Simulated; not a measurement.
Records of electronic-structure calculations.

```
! title: The 2H-WSSe bilayer (2H stacking) between two gates
! method: plane-wave DFT, PBE-D3(BJ), built-in PAW (and 1 further level or step)
! program: unnamed code
! settings of one run: cutoff 420 eV, 36×36×1 k-mesh, Fermi-Dirac occupations, smearing width 0.05 eV, 2 layers, stack 2H-WSSe bilayer (2H stacking), gates two, alike, added electrons 0, distance from the layer to a gate 5 Å
! cost: 13 runs, 30 min in all on 4 threads of Arm Neoverse V2, shared host (the runs of this entry)
! notes: The program’s warnings: xc potential rough in thin density. Spin-orbit coupling is left out, which matters for the bands of elements this heavy.
! gap with uncharged gates: 1.01 eV
! gate voltage at 11×10¹³ holes per cm²: -4.74 V
! gate voltage at 6×10¹³ electrons per cm²: +2.72 V
! total capacitance near 9×10¹³ holes per cm²: 4.13 µF/cm²
CELL_PARAMETERS angstrom
3.21826 0.00000 0.00000
-1.60913 2.78710 0.00000
0.00000 0.00000 49.80118
ATOMIC_POSITIONS crystal
Se 0.33333 0.66667 0.40461
W 0.00000 0.00000 0.43912
S 0.33333 0.66667 0.47008
Se 0.00000 0.00000 0.52990
W 0.33333 0.66667 0.56440
S 0.00000 0.00000 0.59539
```

[Logs are printed without paths, hosts, clocks, repeated set-up lines and the standing remarks that a program may print on its own settings, such as how far it seeks lower states.]

[Hosts, paths, dates, database ids (printed as entryN), source tags and the programs' standing remarks are cut or masked in the printed files.]

[Maps of the electrostatic potential energy from the program leave out the sawtooth potential of an applied field or a dipole correction, so their vacuum need not be flat; planar profiles and work functions include it.]
